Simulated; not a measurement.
# Offsets and T(E) for GaN/AlN, part 4 of 5

Is the second crystal in GaN/AlN a barrier for electrons, for holes, or both? The lead is GaN zinc blende(111) and the layer set into it AlN zinc blende(111), on a common net of side 3.217 Å (+0.0 % and +3.4 % against typed lattice constants near PBE's). Layer spacings come from each crystal relaxed along the normal on that net, and the joins take bond lengths estimated from both crystals. The first steps treat the bulk crystals alone. A measured valence offset exists (0.60 eV, GaN higher) and is compared at the end.

PBE DFT, plane waves, PAW files (the session's first sound run).

So far. Step 10 (Transmission through the layer, stack GaN 14 / AlN 10 …): At the listed wavevectors the lead's channels close after -0.00 eV and open again at +1.62 eV (grid energies). At +1.82 eV, 0.2 eV over the upper of these grid energies, the mean transmission is 0.025, and at -0.20 eV it is 0.049. In the worse lead the potential repeats within 33 meV, which the program flags as too much for a lead, so a field runs through the lead, as a polar stacking gives, or the lead is short.

## 11. Side by side

Times are for 4 threads of Intel Xeon Platinum 8488C (Sapphire Rapids), shared host. The series side by side:

```csv
no.,barrier thickness (Å),potential step in the lower lead (meV),time,memory (GiB)
1,2.54,8.6,13 s,0.93
2,5.05,17.4,8.4 s,0.88
3,7.57,24,21 s,1.2
4,10.08,29.3,26 s,1.3
5,12.59,33.4,15 s,1.2
```

The runs together. Table of transmission, mean over the listed wavevectors by energy, zero at the highest filled level on the SCF mesh:

```csv
energy (eV),2.54,5.05,7.57,10.08,12.59
-1.5000,0.859,0.717,0.723,0.870,0.999
-1.2600,0.861,0.688,0.621,0.670,0.826
-1.0200,0.861,0.661,0.531,0.478,0.487
-0.7800,1.10,0.654,0.455,0.333,0.255
-0.6000,1.19,0.632,0.399,0.252,0.157
-0.4800,1.17,0.605,0.361,0.207,0.115
-0.2400,1.02,0.521,0.269,0.127,0.0569
0.0000,0.548,0.194,0.0659,0.0224,0.00767
0.2400,0,0,0,0,0
0.4800,0,0,0,0,0
0.7200,0,0,0,0,0
1.0200,0,0,0,0,0
1.2600,0,0,0,0,0
1.5000,0,0,0,0,0
1.7400,0.708,0.313,0.122,0.0463,0.0173
1.9800,0.832,0.488,0.234,0.102,0.0425
2.2200,0.876,0.587,0.334,0.175,0.0885
2.5200,0.906,0.677,0.471,0.326,0.232
2.7600,0.921,0.734,0.587,0.511,0.499
3.0000,0.932,0.778,0.699,0.728,0.858
3.2400,0.937,0.808,0.796,0.912,0.999
```

## 12. Aligning the bands

This step: Band offsets by the line-up of averaged potentials, PBE DFT, plane waves, PAW files.

The middles of both crystals in the thickest stack are taken as bulk-like. The averaged potential there ties each bulk run's band edges to one scale.

File align.yaml:

```yaml
offset:
  left: { bulk: { run: GaN.run }, window: [5.897, 11.149], period: 2.6261 }
  right: { bulk: { run: AlN.run }, window: [21.928, 26.125], period: 2.5139 }
  interface: { run: b10.run, axis: 3 }
```

Command:

```console
dft align-bands align.yaml -- --threads 4 --pin off
```

Numbers of over 12 decimals in the logs are rounded to 6 here.

The log of the run:

```text
valence offset -0.749 eV, conduction offset +0.760 eV (right less left)
  left: levels by pbe on the potential of pbe; from 5.90 to 11.15 Å its average varies by 0.0665 eV and climbs by -0.0665; the bulk's density to 0.00 %
  right: levels by pbe on the potential of pbe; from 21.93 to 26.12 Å its average varies by 0.0861 eV and climbs by +0.0861; the bulk's density to 0.00 %
  line-up +0.0804 eV
  of the cell's run: the potential's macroscopic average varies by 0.0665 eV from 5.897 to 11.149 Å, more than 0.03 eV: the crystal is too thin there to have an interior, or the window reaches out of it, or the period is not the layers'; the potential's macroscopic average varies by 0.0861 eV from 21.928 to 26.125 Å, more than 0.03 eV: the crystal is too thin there to have an interior, or the window reaches out of it, or the period is not the layers'
```

It took 0.08 s on 4 threads of Intel Xeon Platinum 8488C (Sapphire Rapids), shared host.

Numbers from this step:

```
valence-band offset                            : -0.7494 eV
conduction-band offset                         : 0.7605 eV
line-up of the mean potentials                 : 0.08037 eV
climb of the potential across the left window  : -0.06647 eV
climb of the potential across the right window : 0.08607 eV
```

The valence offset is -0.75 eV. The program warns that the averaged potential varies by up to 0.086 eV inside a window, over its limit of 0.03 eV, so these middles are not quite bulk-like. The climbs have opposite signs, a built-in field, so the offset depends on where the windows lie. By hand: the valence edge lies +4.101 eV from the mean potential in the first crystal and +3.271 eV in the second, and the means differ by +0.080 eV across the join, so the offset is (+3.271) − (+4.101) + (+0.080) = -0.749 eV.

## 13. The alignment as a diagram

This step: Band alignment, PBE DFT, plane waves, PAW files.

No new run: the edges on one scale.

The band alignment (eV, zero at the valence edge of the left side):

```csv
,conduction bottom,valence top
GaN (PBE),1.54,0.00
AlN (PBE),2.30,-0.75
```

## 14. Relaxing the interfaces

This step: PBE DFT, plane waves, PAW files.

The stack is relaxed at a fixed cell, since the spacings at the joins were only estimated. The total length stays as laid. The atoms in the middle of the lead are held.

File input.yaml:

```yaml
crystal:
  lattice:
    - [3.217, 0.0, 0.0]
    - [-1.6085, 2.786003724, 0.0]
    - [0.0, 0.0, 30.9516998833]
  atoms:
    - { symbol: "N", position: [0.0, 0.0, 0.0] }
    - { symbol: Ga, position: [0.3333333333, 0.6666666667, 0.0211991616] }
    - { symbol: "N", position: [0.3333333333, 0.6666666667, 0.0848438888] }
    - { symbol: Ga, position: [0.6666666667, 0.3333333333, 0.1060430505] }
    - { symbol: "N", position: [0.6666666667, 0.3333333333, 0.1696877776] }
    - { symbol: Ga, position: [0.0, 0.0, 0.1908869393] }
    - { symbol: "N", position: [0.0, 0.0, 0.2545316665] }
    - { symbol: Ga, position: [0.3333333333, 0.6666666667, 0.2757308281] }
    - { symbol: "N", position: [0.3333333333, 0.6666666667, 0.3393755553] }
    - { symbol: Ga, position: [0.6666666667, 0.3333333333, 0.3605747169] }
    - { symbol: "N", position: [0.6666666667, 0.3333333333, 0.4242194441] }
    - { symbol: Ga, position: [0.0, 0.0, 0.4454186057] }
    - { symbol: "N", position: [0.0, 0.0, 0.5090633329] }
    - { symbol: Ga, position: [0.3333333333, 0.6666666667, 0.5302624946] }
    - { symbol: "N", position: [0.3333333333, 0.6666666667, 0.5931254469] }
    - { symbol: Al, position: [0.6666666667, 0.3333333333, 0.6125859092] }
    - { symbol: "N", position: [0.6666666667, 0.3333333333, 0.6743440025] }
    - { symbol: Al, position: [0.0, 0.0, 0.6938044648] }
    - { symbol: "N", position: [0.0, 0.0, 0.7555625582] }
    - { symbol: Al, position: [0.3333333333, 0.6666666667, 0.7750230204] }
    - { symbol: "N", position: [0.3333333333, 0.6666666667, 0.8367811138] }
    - { symbol: Al, position: [0.6666666667, 0.3333333333, 0.8562415761] }
    - { symbol: "N", position: [0.6666666667, 0.3333333333, 0.9179996695] }
    - { symbol: Al, position: [0.0, 0.0, 0.9374601317] }
kpoints:
  mp_grid: { grid: [12, 12, 1] }
scf:
  occupations: { method: fixed }
  max_iter: 120
hamiltonian:
  xc: pbe
relax:
  f_tol: 0.03
  max_steps: 40
  constraints: [{ sites: [2, 3, 4, 5, 6, 7, 8, 9, 10, 11] }]
output:
  forces: true
```

Command:

```console
dft run input.yaml --threads 4 --pin off --max-ram 10240MiB --backend cpu --events-out ev --progress --plain --runs-dir out
```

The log of the run:

```text
[...]
Crystal: 24 atoms, lattice volume = 277.407 Å³
Basis set: ecut = 420 eV, 5527 PW (Γ), exchange–correlation on 48×48×432 points (8 copies of the dense FFT grid, shifted against one another)
Bands: 107, of which v1, the nominal top of the filled ones, is band 83 counted from 1 (82 counted from 0)
Symmetry: 6 space group operations
[...]
k-points: 19 of 144 (time reversal used)
[...]
SCF iter   1: F=—  HF=-33796.075583 eV  |F-HF|=—  |Δ(HF+E_count)|=         —  Δρ=9.19e-4  dr2=2.46e-2  ethr=1.77e-3  ⟨swp⟩=4.8  Hψ=6597  notcnv=0  defer=402
[...]
SCF iter   6: F=-33796.072602 eV  HF=-33796.072602 eV  |F-HF|=1.97e-7  |Δ(HF+E_count)|=   1.14e-6  Δρ=1.87e-5  dr2=6.72e-7  ethr=4.29e-9  ⟨swp⟩=2.0  Hψ=6399  notcnv=0
SCF 1 converged in 6 iterations: F = -33796.072602 eV  dr2 = 6.72e-7
[...]
relax step   1: F+E_penalty+E_count = -33796.07260247 eV  Δ(F+E_penalty+E_count) = +0.000e0 eV  max|allowed force component| = 5.940e-1 eV/Å  Δτ_max = 0.0000 Å  (6 SCF iters, dr2 threshold 2.25e-5 eV, accepted)
[...]
SCF iter   4: F=-33796.086911 eV  HF=-33796.086919 eV  |F-HF|=8.29e-6  |Δ(HF+E_count)|=   3.91e-5  Δρ=7.25e-5  dr2=1.61e-5  ethr=1.33e-8  ⟨swp⟩=2.8  Hψ=7026  notcnv=0
SCF 2 converged in 4 iterations: F = -33796.086911 eV  dr2 = 1.61e-5
relax step   2: F+E_penalty+E_count = -33796.08691077 eV  Δ(F+E_penalty+E_count) = -1.431e-2 eV  max|allowed force component| = 2.790e-1 eV/Å  Δτ_max = 0.0227 Å  (4 SCF iters, dr2 threshold 2.21e-5 eV, accepted)
SCF iter   1: F=—  HF=-33796.092684 eV  |F-HF|=—  |Δ(HF+E_count)|=         —  Δρ=1.38e-3  dr2=5.90e-3  ethr=3.34e-5  ⟨swp⟩=3.5  Hψ=3920  notcnv=0  defer=342
[...]
SCF iter   5: F=-33796.091610 eV  HF=-33796.091611 eV  |F-HF|=1.63e-6  |Δ(HF+E_count)|=   2.12e-7  Δρ=2.57e-5  dr2=1.48e-6  ethr=2.93e-9  ⟨swp⟩=4.1  Hψ=6654  notcnv=0
SCF 3 converged in 5 iterations: F = -33796.091610 eV  dr2 = 1.48e-6
[...]
relax step   3: F+E_penalty+E_count = -33796.09160979 eV  Δ(F+E_penalty+E_count) = -4.699e-3 eV  max|allowed force component| = 2.553e-2 eV/Å  Δτ_max = 0.0182 Å  (5 SCF iters, dr2 threshold 4.87e-6 eV, accepted)
[...]
SCF iter   4: F=-33796.091611 eV  HF=-33796.091611 eV  |F-HF|=2.48e-8  |Δ(HF+E_count)|=   6.09e-8  Δρ=4.33e-6  dr2=5.32e-8  ethr=6.02e-11  ⟨swp⟩=3.8  Hψ=5403  notcnv=0
SCF 4 converged in 4 iterations: F = -33796.091611 eV  dr2 = 5.32e-8
relax step   4: F+E_penalty+E_count = -33796.09161101 eV  Δ(F+E_penalty+E_count) = -1.222e-6 eV  max|allowed force component| = 2.583e-2 eV/Å  Δτ_max = 0.0000 Å  (4 SCF iters, accepted)
SCF converged after 4 iterations
Free energy (F): -33796.091611 eV
[...]
Internal energy: -33796.091611 eV  (E = F + TS)
E sigma→0 (E₀):  -33796.091611 eV
Fermi energy:    8.269097 eV
[...]
--- Forces (eV/Å), atoms counted from 1 ---
  atom   1  N     -0.00000000     0.00000000     0.00771995
  atom   2  Ga     0.00000000    -0.00000000     0.00209698
  atom   3  N     -0.00000000     0.00000000     0.02245904
  atom   4  Ga     0.00000000    -0.00000000    -0.02992692
  atom   5  N     -0.00000000     0.00000000     0.02378213
  atom   6  Ga     0.00000000    -0.00000000    -0.02500945
  atom   7  N     -0.00000000     0.00000000     0.02561442
  atom   8  Ga     0.00000000    -0.00000000    -0.02583500
  atom   9  N     -0.00000000     0.00000000     0.02609302
  atom  10  Ga     0.00000000    -0.00000000    -0.02612733
  atom  11  N     -0.00000000     0.00000000     0.02806188
  atom  12  Ga     0.00000000    -0.00000000    -0.02237943
  atom  13  N     -0.00000000     0.00000000    -0.00266782
  atom  14  Ga     0.00000000    -0.00000000     0.00668457
  atom  15  N     -0.00000000     0.00000000     0.01431688
  atom  16  Al     0.00000000    -0.00000000    -0.00683631
  atom  17  N     -0.00000000     0.00000000    -0.00175656
  atom  18  Al     0.00000000    -0.00000000    -0.00401758
  atom  19  N     -0.00000000     0.00000000    -0.00843423
  atom  20  Al     0.00000000    -0.00000000     0.00631074
  atom  21  N     -0.00000000     0.00000000    -0.00501029
  atom  22  Al     0.00000000    -0.00000000     0.01413573
  atom  23  N     -0.00000000     0.00000000     0.00649615
  atom  24  Al     0.00000000    -0.00000000    -0.02583210
  max |Σ_I F_I| component: 6.15e-5 eV/Å
--- Relaxed structure (4 steps of the walk, 4 accepted, 0 SCFs on fresh bases) ---
  F+E_penalty+E_count = -33796.09161101 eV   max|allowed force component| = 2.583e-2 eV/Å
  atoms:
    - { symbol: N, position: [-3.015041587110438e-19, 0, -0.00028226] }
    - { symbol: Ga, position: [0.333333, 0.666667, 0.021241] }
    - { symbol: N, position: [0.333333, 0.666667, 0.084844] }
    - { symbol: Ga, position: [0.666667, 0.333333, 0.106043] }
    - { symbol: N, position: [0.666667, 0.333333, 0.169688] }
    - { symbol: Ga, position: [0.0, 0.0, 0.190887] }
    - { symbol: N, position: [0.0, 0.0, 0.254532] }
    - { symbol: Ga, position: [0.333333, 0.666667, 0.2757308281] }
    - { symbol: N, position: [0.333333, 0.666667, 0.339376] }
    - { symbol: Ga, position: [0.666667, 0.333333, 0.360575] }
    - { symbol: N, position: [0.666667, 0.333333, 0.424219] }
    - { symbol: Ga, position: [0.0, 0.0, 0.445419] }
    - { symbol: N, position: [0, 0, 0.509068] }
    - { symbol: Ga, position: [0.333333, 0.666667, 0.530382] }
    - { symbol: N, position: [0.333333, 0.666667, 0.594449] }
    - { symbol: Al, position: [0.666667, 0.333333, 0.613486] }
    - { symbol: N, position: [0.666667, 0.333333, 0.675224] }
    - { symbol: Al, position: [1.0445622945303712e-18, 0.0, 0.694782] }
    - { symbol: N, position: [9.799258171025619e-19, 0, 0.756480] }
    - { symbol: Al, position: [0.333333, 0.666667, 0.776011] }
    - { symbol: N, position: [0.333333, 0.666667, 0.837700] }
    - { symbol: Al, position: [0.666667, 0.333333, 0.857241] }
    - { symbol: N, position: [0.666667, 0.333333, 0.918957] }
    - { symbol: Al, position: [9.680448472983216e-19, 0, 0.938366] }
```

The job ended after 23 s (4 threads; peak memory 1.1 GiB).

The steps of the relaxation:

```csv
step,energy less that of the first step (eV),largest force component (eV/Å)
1,0.0000,0.5940
2,-0.0143,0.2790
3,-0.0190,0.0255
4,-0.0190,0.0258
```

The run keeps the 6 symmetry operations that it works with, so distortions that break them were not tested.

The atoms that moved most (Å):

```csv
atom,dx,dy,dz,length
N15,0.000,0.000,0.041,0.041
Al22,0.000,0.000,0.031,0.031
Al20,0.000,0.000,0.031,0.031
Al18,0.000,0.000,0.030,0.030
N23,0.000,0.000,0.030,0.030
N21,0.000,0.000,0.028,0.028
N19,0.000,0.000,0.028,0.028
Al24,0.000,0.000,0.028,0.028
```

The relaxed structure:

```xyz
24
Lattice="3.2170 0.0000 0.0000 -1.6085 2.7860 0.0000 0.0000 0.0000 30.9517" Properties=species:S:1:pos:R:3 pbc="T T T"
N     0.0000    0.0000   -0.0087
Ga    0.0000    1.8573    0.6574
N     0.0000    1.8573    2.6261
Ga    1.6085    0.9287    3.2822
N     1.6085    0.9287    5.2521
Ga    0.0000    0.0000    5.9083
N     0.0000    0.0000    7.8782
Ga    0.0000    1.8573    8.5343
N     0.0000    1.8573   10.5043
Ga    1.6085    0.9287   11.1604
N     1.6085    0.9287   13.1303
Ga    0.0000    0.0000   13.7865
N     0.0000    0.0000   15.7565
Ga    0.0000    1.8573   16.4162
N     0.0000    1.8573   18.3992
Al    1.6085    0.9287   18.9884
N     1.6085    0.9287   20.8993
Al    0.0000    0.0000   21.5047
N     0.0000    0.0000   23.4143
Al    0.0000    1.8573   24.0188
N     0.0000    1.8573   25.9282
Al    1.6085    0.9287   26.5331
N     1.6085    0.9287   28.4433
Al    0.0000    0.0000   29.0440
```

This step gave:

```
free energy  : -33796.0916 eV
Fermi energy : 8.269 eV
```

The largest force component on a free atom ends at 0.026 eV/Å.

(Continued in part 5 of 5.)

[Logs are printed without paths, hosts, clocks, repeated set-up lines and the standing remarks that a program may print on its own settings, such as how far it seeks lower states.]

[Hosts, paths, dates, database ids (printed as entryN), source tags and the programs' standing remarks are cut or masked in the printed files.]
